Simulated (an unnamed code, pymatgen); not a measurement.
**From a powder pattern to the unit cell**

The list is the powder pattern of one crystalline phase, taken with neutrons of λ = 1.5402 Å. Its formula is Be5Ge2. Its calculated density is 3.94 g/cm³.

Simulated with pymatgen: kinematic powder neutron diffraction, constant wavelength, bound coherent scattering lengths of natural elements, Lorentz factor 1/(sin² θ cos θ), nuclear scattering alone; no thermal factor. In this Laue class inequivalent planes fall at the same angle; a line is named by one strong member, which may differ between radiations. Listed are the 25 strongest lines between 5° and 75°.

```tsv
2θ (°)	I
14.948	4.1
26.460	3.8
27.876	3.5
30.159	3.0
32.982	4.1
36.390	4.0
44.377	10.3
45.812	100.0
45.938	0.1
48.458	2.7
48.825	82.6
53.683	1.1
54.481	1.1
55.830	6.1
57.598	1.6
58.467	0.2
59.867	1.7
62.707	0.3
63.639	0.2
65.684	5.5
66.894	0.2
69.184	48.4
73.186	1.4
73.860	1.4
74.719	1.4
```

Find the lattice, the cell and the symmetry.

A cell with hexagonal axes accounts for every line: 1/d² = 4(h² + hk + k²)/(3a²) + l²/c². Least squares over the listed lines gives 4/(3a²) = 0.085149 and 1/c² = 0.003170 Å⁻².

```
2θ (°)  1/d² obs     hkl  1/d² calc
14.948   0.02853     003    0.02853
26.460   0.08832     101    0.08832
27.876   0.09783     012    0.09783
30.159   0.11413     006    0.11412
32.982   0.13587     104    0.13587
36.390   0.16441     015    0.16440
44.377   0.24049     107    0.24049
45.812   0.25544     110    0.25545
45.938   0.25678     009    0.25678
48.458   0.28398     113    0.28398
48.825   0.28803     018    0.28804
53.683   0.34377     021    0.34377
54.481   0.35328     202    0.35328
55.830   0.36957     116    0.36957
57.598   0.39132     024    0.39132
58.467   0.40216  1 0 10    0.40216
59.867   0.41985     205    0.41985
62.707   0.45650  0 0 12    0.45650
63.639   0.46874  0 1 11    0.46873
65.684   0.49593     027    0.49593
66.894   0.51224     119    0.51223
69.184   0.54349     208    0.54349
73.186   0.59922     211    0.59922
73.860   0.60873     122    0.60873
74.719   0.62089  1 0 13    0.62090
```

Cell: a = 3.9571 Å, c = 17.7608 Å; volume 240.8 Å³.

All indices obey -h+k+l=3n, so the lattice is rhombohedrally centred (R). The space group sets no further condition on zones or rows. Absences alone leave R3, R-3, R32, R3m and R-3m; intensities must choose among them.

Z = ρV/(1.6605 M) = 3.94 × 240.8/(1.6605 × 190.34) = 3.00, so Z = 3.

The structure behind the pattern is Be5Ge2 in R3m (no. 160):

| site | atom | x | y | z |
| --- | --- | --- | --- | --- |
| 3a | Ge | 1/3 | 2/3 | 0.1585 |
| 3a | Ge | 0 | 0 | 0.0035 |
| 3a | Be | 1/3 | 2/3 | 0.2892 |
| 3a | Be | 0 | 0 | 0.1324 |
| 3a | Be | 2/3 | 1/3 | 0.2059 |
| 3a | Be | 0 | 0 | 0.2590 |
| 3a | Be | 2/3 | 1/3 | 0.0818 |

A made-up structure: cell and coordinates come from a r2SCAN relaxation of a made-up starting structure.

Measured cost of the runs behind these results (Be5Ge2), all on 4 threads of AMD EPYC 9B45 (Zen 5), shared host:

| program | run | level | atoms | k-mesh | cutoff | wall time |
| --- | --- | --- | --- | --- | --- | --- |
| pymatgen | neutron powder pattern | – | – | – | – | 0.86 s |
| unnamed code | cell relaxation | r2SCAN | 7 | 8×8×8 | 500 eV | 18 s |

[Logs are printed without paths, hosts, clocks, repeated set-up lines and the standing remarks that a program may print on its own settings, such as how far it seeks lower states.]

[A formula made up here can match a known compound.]
